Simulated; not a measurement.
# A thicker film of LiF (110) from two thinner ones

In a field along its normal an insulating film takes a dipole p. Written as a length, p/(ε₀AE), it should grow by 1 − 1/ε for each ångström added.

**Method.** Plane waves with PAW datasets (the program's set soft_2), PBEsol; rocksalt films relaxed at a bulk in-plane lattice constant near the measured one, then held in weak fields of both signs with a dipole correction (A is the cell's area, E the outer field).

```tsv
run	distance between the outer atoms (Å)	p/(ε₀AE) (Å)
5 units	5.569	4.065
8 units	9.813	6.262
12 units	15.465	?
```

Q: Estimate the withheld value from the rows shown.

Two rows fix a line: slope = (6.262 − 4.065) / (9.813 − 5.569) = 0.5177, intercept 1.1819. That slope means ε = 1/(1 − 0.5177) = 2.07. At 15.465 it gives 0.5177 × 15.465 + 1.1819 = 9.188 Å, beyond the rows fitted. Rounding of the rows alone allows about ±0.003 Å there; two rows can't show whether the line holds.

The run itself gives 9.202 Å: a miss of +0.014 Å, or 0.2 % of the value. The length is met to within 1 %, though ε is more sensitive than the length: the two thickest films give ε = 2.08.

Caveats: This is the electronic response alone. A unit is one step of the cut along the normal (a plane, a pair of planes or a cell), and the layers relax along it, away from their bulk spacing where the functional's lattice constant differs from the one held.

Wall times in the study that this comes from, which may hold more runs than are used here (PBEsol, LiF, k-mesh 10×6×1, cutoff 420 eV), all on 4 threads of Arm Neoverse V2, shared host:

| run | atoms | runs | wall time |
| --- | --- | --- | --- |
| relaxation of atoms | 10 | 3 | 15 to 18 s each |
| SCF | 10 | 3 | 6 to 6.8 s each |
| relaxation of atoms | 16 | 1 | 43 s |
| SCF | 16 | 3 | 13 to 15 s each |
| relaxation of atoms | 24 | 3 | 64 to 93 s each |
| SCF and DOS | 24 | 1 | 29 s |
| SCF | 24 | 2 | 32 to 33 s each |

[Logs are printed without paths, hosts, clocks, repeated set-up lines and the standing remarks that a program may print on its own settings, such as how far it seeks lower states.]
